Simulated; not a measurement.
Entries from a set of simulations; values are calculated unless marked as measured.

```json
{"subject": "Surface bands of Ge(111)-(1x1)-I, top site, H below", "lattice_ang": [[4.0022, 0.0, 0.0], [-2.0011, 3.466, 0.0], [0.0, 0.0, 35.9782]], "atoms": [["H", 1.0, 1.0, 0.2486], ["Ge", 0.0, 0.0, 0.2918], ["Ge", 0.6667, 0.3333, 0.3146], ["Ge", 0.6667, 0.3333, 0.3827], ["Ge", 0.3333, 0.6667, 0.4054], ["Ge", 0.3333, 0.6667, 0.4746], ["Ge", 0.0, 0.0, 0.4983], ["Ge", 0.0, 0.0, 0.5675], ["Ge", 0.6667, 0.3333, 0.5914], ["Ge", 0.6667, 0.3333, 0.6606], ["Ge", 0.3333, 0.6667, 0.6838], ["I", 0.3333, 0.6667, 0.7546]], "method": "plane-wave DFT, PBE, built-in PAW (and 2 further levels or steps)", "program": "unnamed code", "settings_of_one_run": "cutoff 420 eV, 12×12×1 k-mesh, smearing width 0.05 eV, surface Ge(111)-(1x1)-I, top site, H below, PAW set soft 2", "cost": "5 runs, 17 min in all on 4 threads of Intel Xeon Platinum 8559C (Emerald Rapids), shared host (the runs of this entry)", "notes": "The program’s warnings: xc potential rough in thin density. The in-plane lattice is held at a typed value, so part of the relaxation answers the strain against the functional’s own lattice constant. Image-potential states are missing at this level, since the potential falls off too fast in the vacuum.", "results": {"work_function_upper_face": "4.60 eV", "work_function_lower_face": "3.96 eV", "ionisation_energy_upper_face_with_spin_orbit_coupling": "4.47 eV", "electron_affinity_upper_face_with_spin_orbit_coupling": "4.41 eV", "gap_with_spin_orbit_coupling": "0.0598 eV", "largest_split_over_2k_that_stays_linear_in_k": "0.715 eV Å", "surface_weighted_level_nearest_the_fermi_level_at_k": "-2.37 eV", "surface_weighted_level_nearest_the_fermi_level_at_m": "-0.942 eV"}}
```

[Logs are printed without paths, hosts, clocks, repeated set-up lines and the standing remarks that a program may print on its own settings, such as how far it seeks lower states.]

[Hosts, paths, dates, database ids (printed as entryN), source tags and the programs' standing remarks are cut or masked in the printed files.]

[Maps of the electrostatic potential energy from the program leave out the sawtooth potential of an applied field or a dipole correction, so their vacuum need not be flat; planar profiles and work functions include it.]
